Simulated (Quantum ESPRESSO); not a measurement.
# Band extrema and thermoelectric coefficients of InP

Wanted: the gap, valleys, effective masses and constant-relaxation-time transport of InP.

Program: Quantum ESPRESSO 7.5. Level of theory: DFT PBEsol, scalar-relativistic, plane waves, GBRV ultrasoft pseudopotentials. Results are calculated unless marked as measured.

### 1. Set-up

It takes space group F-43m (No. 216, cubic). Conventional cell: a = 5.869 Å, b = 5.869 Å, c = 5.869 Å, α = 90.00°, β = 90.00°, γ = 90.00°. P has 4 In at 2.54 Å nearest. Nearest to In lie 4 P at 2.54 Å. Farther neighbours are not listed.

### 2. A first look on a coarse mesh

A cheap first run: it tells metal from semiconductor and sets the mesh and the occupations of what follows.

The input, probe.in:

```
&CONTROL
  calculation = 'scf'
  prefix      = 'x'
  outdir      = './tmp'
  pseudo_dir  = './pseudo'
  tprnfor     = .true.
  tstress     = .true.
  verbosity   = 'high'
/
&SYSTEM
  ibrav       = 0
  nat         = 2
  ntyp        = 2
  ecutwfc     = 40.0
  ecutrho     = 240.0
  occupations = 'smearing'
  smearing    = 'gaussian'
  degauss     = 0.01
/
&ELECTRONS
  conv_thr         = 1.0d-07
  mixing_beta      = 0.7
  electron_maxstep = 100
/
ATOMIC_SPECIES
 P      30.9738  P.upf
 In    114.8180  In.upf
CELL_PARAMETERS angstrom
     0.000000000    2.934500000    2.934500000
     2.934500000    0.000000000    2.934500000
     2.934500000    2.934500000    0.000000000
ATOMIC_POSITIONS crystal
 P      0.000000000   0.000000000   0.000000000
 In     0.250000000   0.250000000   0.250000000
K_POINTS automatic
 6 6 6 0 0 0
```

On the command line:

```console
$ OMP_NUM_THREADS=1 mpirun -n 8 pw.x -nk 8 -in probe.in > probe.out
```

The program printed:

```text
Program PWSCF v.7.5

     This program is part of the open-source Quantum ESPRESSO suite
     for quantum simulation of materials; please cite
         "P. Giannozzi et al., J. Phys.:Condens. Matter 21 395502 (2009);
         "P. Giannozzi et al., J. Phys.:Condens. Matter 29 465901 (2017);
         "P. Giannozzi et al., J. Chem. Phys. 152 154105 (2020);
     in publications or presentations arising from this work. More details at

     Message from routine setup:
     using ibrav=0 with symmetry is DISCOURAGED, use correct ibrav instead

     G-vector sticks info
     --------------------
     sticks:   dense  smooth     PW     G-vecs:    dense   smooth      PW
     Sum        1027     673    211                21547    11575    1989

     Using Slab Decomposition

     bravais-lattice index     =            0
     lattice parameter (alat)  =       7.8424  a.u.
     unit-cell volume          =     341.0585 (a.u.)^3
     number of atoms/cell      =            2
     number of atomic types    =            2
     number of electrons       =        18.00
     number of Kohn-Sham states=           13
     kinetic-energy cutoff     =      40.0000  Ry
     charge density cutoff     =     240.0000  Ry
     scf convergence threshold =      1.0E-07
     mixing beta               =       0.7000
     number of iterations used =            8  plain     mixing
     Exchange-correlation= SLA  PW   PSX  PSC
                           (   1   4  10   8   0   0   0)

     celldm(1)=   7.842382  celldm(2)=   0.000000  celldm(3)=   0.000000
     celldm(4)=   0.000000  celldm(5)=   0.000000  celldm(6)=   0.000000

     crystal axes: (cart. coord. in units of alat)
               a(1) = (   0.000000   0.707107   0.707107 )
               a(2) = (   0.707107   0.000000   0.707107 )
               a(3) = (   0.707107   0.707107   0.000000 )

     reciprocal axes: (cart. coord. in units 2 pi/alat)
               b(1) = ( -0.707107  0.707107  0.707107 )
               b(2) = (  0.707107 -0.707107  0.707107 )
               b(3) = (  0.707107  0.707107 -0.707107 )

     PseudoPot. # 1 for P  read from file:
     ./pseudo/P.upf
     Pseudo is Ultrasoft + core correction, Zval =  5.0
     Using radial grid of  903 points,  6 beta functions with:
                l(1) =   0
                l(2) =   0
                l(3) =   1
                l(4) =   1
                l(5) =   2
                l(6) =   2
     Q(r) pseudized with  8 coefficients,  rinner =    1.300   1.300   1.300
                                                       1.300   1.300

     PseudoPot. # 2 for In read from file:
     ./pseudo/In.upf
     Pseudo is Ultrasoft + core correction, Zval = 13.0
     Using radial grid of  889 points,  6 beta functions with:
                l(1) =   0
                l(2) =   0
                l(3) =   1
                l(4) =   1
                l(5) =   2
                l(6) =   2
     Q(r) pseudized with  6 coefficients,  rinner =    1.400   1.400   1.400
                                                       1.400   1.400

     atomic species   valence    mass     pseudopotential
     P                 5.00    30.97380     P ( 1.00)
     In               13.00   114.81800     In( 1.00)

     24 Sym. Ops. (no inversion) found

                                    s                        frac. trans.

      isym =  1     identity

 cryst.   s( 1) = (     1          0          0      )
                  (     0          1          0      )
                  (     0          0          1      )

 cart.    s( 1) = (  1.0000000 -0.0000000  0.0000000 )
                  ( -0.0000000  1.0000000  0.0000000 )
                  ( -0.0000000  0.0000000  1.0000000 )

      isym =  2     180 deg rotation - cart. axis [0,0,1]

 cryst.   s( 2) = (     0          1         -1      )
                  (     1          0         -1      )
                  (     0          0         -1      )

 cart.    s( 2) = ( -1.0000000  0.0000000  0.0000000 )
                  (  0.0000000 -1.0000000  0.0000000 )
                  (  0.0000000 -0.0000000  1.0000000 )

      isym =  3     180 deg rotation - cart. axis [0,1,0]

 cryst.   s( 3) = (     0         -1          1      )
                  (     0         -1          0      )
                  (     1         -1          0      )

 cart.    s( 3) = ( -1.0000000 -0.0000000 -0.0000000 )
                  (  0.0000000  1.0000000 -0.0000000 )
                  (  0.0000000  0.0000000 -1.0000000 )

      isym =  4     180 deg rotation - cart. axis [1,0,0]

 cryst.   s( 4) = (    -1          0          0      )
                  (    -1          0          1      )
                  (    -1          1          0      )

 cart.    s( 4) = (  1.0000000  0.0000000 -0.0000000 )
                  ( -0.0000000 -1.0000000 -0.0000000 )
                  ( -0.0000000 -0.0000000 -1.0000000 )

      isym =  5     120 deg rotation - cart. axis [-1,-1,-1]

 cryst.   s( 5) = (     0          0          1      )
[...]
cart.    s( 5) = (  0.0000000  1.0000000 -0.0000000 )
[...]
isym =  6     120 deg rotation - cart. axis [-1,1,1]

 cryst.   s( 6) = (     1         -1          0      )
[...]
cart.    s( 6) = ( -0.0000000 -1.0000000 -0.0000000 )
[...]
isym =  7     120 deg rotation - cart. axis [1,1,-1]

 cryst.   s( 7) = (    -1          1          0      )
[...]
cart.    s( 7) = ( -0.0000000  1.0000000  0.0000000 )
[...]
isym =  8     120 deg rotation - cart. axis [1,-1,1]

 cryst.   s( 8) = (     0          0         -1      )
[...]
cart.    s( 8) = (  0.0000000 -1.0000000  0.0000000 )
[...]
isym =  9     120 deg rotation - cart. axis [1,1,1]

 cryst.   s( 9) = (     0          1          0      )
[...]
cart.    s( 9) = ( -0.0000000  0.0000000  1.0000000 )
[...]
isym = 10     120 deg rotation - cart. axis [-1,1,-1]

 cryst.   s(10) = (    -1          0          1      )
[...]
cart.    s(10) = (  0.0000000 -0.0000000  1.0000000 )
[...]
isym = 11     120 deg rotation - cart. axis [1,-1,-1]

 cryst.   s(11) = (     1          0         -1      )
[...]
cart.    s(11) = (  0.0000000  0.0000000 -1.0000000 )
[...]
isym = 12     120 deg rotation - cart. axis [-1,-1,1]

 cryst.   s(12) = (     0         -1          0      )
[...]
1.0000   0.0000   0.0000   0.0000   0.0000

          k = 0.2357 0.0000-0.0000 (  1447 PWs)   bands (ev):

    -7.3732  -7.2938  -7.2938  -7.1784  -7.1589  -4.2692   4.6546   6.0171
     6.0171   9.4051   9.8427  12.0411  12.0411

     occupation numbers
     1.0000   1.0000   1.0000   1.0000   1.0000   1.0000   1.0000   1.0000
     1.0000   0.0000   0.0000   0.0000   0.0000

          k = 0.3536 0.1179-0.1179 (  1448 PWs)   bands (ev):

    -7.4194  -7.2764  -7.2712  -7.1830  -7.1511  -3.6135   2.8503   5.3165
     5.5156   9.4676  10.4858  12.2629  12.7072

     occupation numbers
     1.0000   1.0000   1.0000   1.0000   1.0000   1.0000   1.0000   1.0000
     1.0000   0.0000   0.0000   0.0000   0.0000

          k =-0.2357-0.4714 0.4714 (  1451 PWs)   bands (ev):

    -7.4458  -7.2722  -7.2622  -7.1718  -7.1508  -2.8285   1.3170   4.6429
     5.4362   9.3300  11.1286  12.4743  13.3395

     occupation numbers
     1.0000   1.0000   1.0000   1.0000   1.0000   1.0000   1.0000   1.0000
     1.0000   0.0000   0.0000   0.0000   0.0000

          k =-0.1179-0.3536 0.3536 (  1462 PWs)   bands (ev):

    -7.4338  -7.2756  -7.2699  -7.1649  -7.1605  -3.0490   1.7050   4.4605
     5.8171   9.4570  11.3678  12.1249  13.1057

     occupation numbers
     1.0000   1.0000   1.0000   1.0000   1.0000   1.0000   1.0000   1.0000
     1.0000   0.0000   0.0000   0.0000   0.0000

          k = 0.0000-0.2357 0.2357 (  1464 PWs)   bands (ev):

[...]
occupation numbers
[...]
k = 0.4714 0.0000-0.0000 (  1447 PWs)   bands (ev):

[...]
occupation numbers
[...]
k =-0.1179-0.5893 0.5893 (  1459 PWs)   bands (ev):

[...]
occupation numbers
[...]
k =-0.0000-0.4714 0.4714 (  1464 PWs)   bands (ev):

[...]
occupation numbers
[...]
k =-0.7071 0.0000 0.0000 (  1428 PWs)   bands (ev):

    -7.5032  -7.2188  -7.2149  -7.2149  -7.1320  -2.2845   1.0345   4.4960
     4.4960   8.4828   9.0082  16.3095  16.3099

     occupation numbers
     1.0000   1.0000   1.0000   1.0000   1.0000   1.0000   1.0000   1.0000
     1.0000   0.0000   0.0000   0.0000   0.0000

          k =-0.2357-0.4714 0.7071 (  1470 PWs)   bands (ev):

    -7.4510  -7.2653  -7.2468  -7.1875  -7.1495  -2.9223   1.9110   4.0991
     5.1037  10.3155  10.5189  11.7866  14.2396

     occupation numbers
     1.0000   1.0000   1.0000   1.0000   1.0000   1.0000   1.0000   1.0000
     1.0000   0.0000   0.0000   0.0000   0.0000

          k =-0.1179-0.3536 0.5893 (  1462 PWs)   bands (ev):

    -7.4605  -7.2656  -7.2361  -7.1818  -7.1543  -2.4321   1.2745   3.7040
     4.7371  10.4136  11.0019  12.4409  14.1443

     occupation numbers
     1.0000   1.0000   1.0000   1.0000   1.0000   1.0000   1.0000   1.0000
     1.0000   0.0000   0.0000   0.0000   0.0000

          k =-0.7071 0.2357 0.0000 (  1458 PWs)   bands (ev):

    -7.4798  -7.2475  -7.2232  -7.1960  -7.1459  -2.2237   1.1435   4.0031
     4.0191  10.0168  10.3762  13.5192  13.7892

     occupation numbers
     1.0000   1.0000   1.0000   1.0000   1.0000   1.0000   1.0000   1.0000
     1.0000   0.0000   0.0000   0.0000   0.0000

     the Fermi energy is     7.1451 ev

!    total energy              =    -148.69259296 Ry
     estimated scf accuracy    <       0.00000009 Ry
     smearing contrib. (-TS)   =      -0.00000117 Ry
     internal energy E=F+TS    =    -148.69259179 Ry

     The total energy is F=E-TS. E is the sum of the following terms:
     one-electron contribution =     -55.89253805 Ry
     hartree contribution      =      40.08235590 Ry
     xc contribution           =     -43.28430278 Ry
     ewald contribution        =     -89.59810685 Ry

     convergence has been achieved in   7 iterations

     Forces acting on atoms (cartesian axes, Ry/au):

     atom    1 type  1   force =     0.00000000    0.00000000   -0.00000000
     atom    2 type  2   force =    -0.00000000   -0.00000000    0.00000000
     The non-local contrib.  to forces
     atom    1 type  1   force =    -0.00000000    0.00000000   -0.00000000
     atom    2 type  2   force =     0.00000000    0.00000000    0.00000000
     The ionic contribution  to forces
     atom    1 type  1   force =    -0.00000000   -0.00000000   -0.00000000
     atom    2 type  2   force =    -0.00000000    0.00000000   -0.00000000
     The local contribution  to forces
     atom    1 type  1   force =     0.00000000    0.00000000   -0.00000000
     atom    2 type  2   force =     0.00000000    0.00000000    0.00000000
     The core correction contribution to forces
     atom    1 type  1   force =     0.00000000   -0.00000000    0.00000000
     atom    2 type  2   force =     0.00000000    0.00000000    0.00000000
     The Hubbard contrib.    to forces
     atom    1 type  1   force =     0.00000000    0.00000000    0.00000000
     atom    2 type  2   force =     0.00000000    0.00000000    0.00000000
     The SCF correction term to forces
     atom    1 type  1   force =    -0.00000000    0.00000000    0.00000000
     atom    2 type  2   force =    -0.00000000   -0.00000000   -0.00000000

     Total force =     0.000000     Total SCF correction =     0.000000

     Computing stress (Cartesian axis) and pressure

          total   stress  (Ry/bohr**3)                   (kbar)     P=       -1.94
  -0.00001318  -0.00000000  -0.00000000           -1.94       -0.00       -0.00
  -0.00000000  -0.00001318  -0.00000000           -0.00       -1.94       -0.00
  -0.00000000  -0.00000000  -0.00001318           -0.00       -0.00       -1.94

     kinetic stress (kbar)  11975.51      0.00      0.00
                                0.00  11975.51      0.00
                                0.00      0.00  11975.51

     local   stress (kbar)   -796.17      0.00      0.00
                                0.00   -796.17     -0.00
                                0.00     -0.00   -796.17

     nonloc. stress (kbar)   -482.85     -0.00     -0.00
                               -0.00   -482.85     -0.00
                               -0.00     -0.00   -482.85

     hartree stress (kbar)   5762.76     -0.00      0.00
                               -0.00   5762.76      0.00
                                0.00      0.00   5762.76

     exc-cor stress (kbar)   6386.35     -0.00      0.00
                               -0.00   6386.35      0.00
                                0.00      0.00   6386.35

     corecor stress (kbar)  -9965.74      0.00      0.00
                                0.00  -9965.74     -0.00
                                0.00     -0.00  -9965.74

     ewald   stress (kbar) -12881.79      0.00      0.00
                                0.00 -12881.79      0.00
                                0.00      0.00 -12881.79

     hubbard stress (kbar)      0.00      0.00      0.00
                                0.00      0.00      0.00
                                0.00      0.00      0.00

     DFT-D   stress (kbar)      0.00      0.00      0.00
[...]
XDM     stress (kbar)      0.00      0.00      0.00
[...]
dft-nl  stress (kbar)      0.00      0.00      0.00
                                0.00      0.00      0.00
                                0.00      0.00      0.00

     TS-vdW  stress (kbar)      0.00      0.00      0.00
                                0.00      0.00      0.00
                                0.00      0.00      0.00

     MDB     stress (kbar)      0.00      0.00      0.00
                                0.00      0.00      0.00
                                0.00      0.00      0.00

     3D-RISM stress (kbar)      0.00      0.00      0.00
                                0.00      0.00      0.00
                                0.00      0.00      0.00

     Writing all to output data dir ./tmp/x.save/ :
     XML data file, charge density, pseudopotentials, collected wavefunctions

   JOB DONE.
```

Wall time 2.8 s (8 MPI ranks of Intel Xeon at 2.60GHz (Ice Lake), shared host); peak memory 0.08 GiB; 21 s of CPU time.

This step gave:

| Item | Value |
| --- | --- |
| free energy | -2023.0658 eV |
| energy per atom | -1011.5329 eV |
| volume per atom | 25.27 Å³ |
| pressure | -0.1940 GPa |
| gap on the ground-state mesh | 0.5665 eV |

The cell starts near rest (-0.2 GPa), and the mesh shows a gap of 0.57 eV.

(Continued in part 2 of 5.)

[Launcher and loader lines and one remark on files are left out of these logs.]

[Logs are printed without paths, hosts, clocks, repeated set-up lines and the standing remarks that a program may print on its own settings, such as how far it seeks lower states.]

[Hosts, paths, dates, database ids (printed as entryN), source tags and the programs' standing remarks are cut or masked in the printed files.]
